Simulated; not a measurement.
# Calculated records

```
CaMgCl2 (built on the sites of a database entry of CaCl): the cell at rest
1.0
     3.43890    0.00000    0.00000
     0.00000    3.43890    0.00000
     0.00000    0.00000    8.16318
Mg Ca Cl
1 1 2
Direct
  0.00000 0.50000 0.16742
  0.50000 0.00000 0.83998
  0.00000 0.50000 0.67253
  0.50000 0.00000 0.32007
# method: DFT PBEsol, scalar-relativistic, plane waves, norm-conserving pseudopotentials
# program: unnamed code
# settings of one run: cutoff 1142.88 eV, 12×12×6 k-mesh, Methfessel-Paxton occupations, smearing width 0.2 eV
# cost: 4 runs, 3.1 min in all on 8 threads of Arm Neoverse V2, shared host (the runs of this entry)
# notes: The structure was built from a prototype and need not be the compound’s stable phase. The starting cell was built on a prototype and not taken from a measurement, so the phase need not exist.
# space group after relaxation (within 0.01 Å): P4mm
# lattice constant a: 3.439 Å
# lattice constant b: 3.439 Å
# lattice constant c: 8.163 Å
# volume per atom: 24.1 Å³
```

[Logs are printed without paths, hosts, clocks, repeated set-up lines and the standing remarks that a program may print on its own settings, such as how far it seeks lower states.]

[Hosts, paths, dates, database ids (printed as entryN), source tags and the programs' standing remarks are cut or masked in the printed files.]
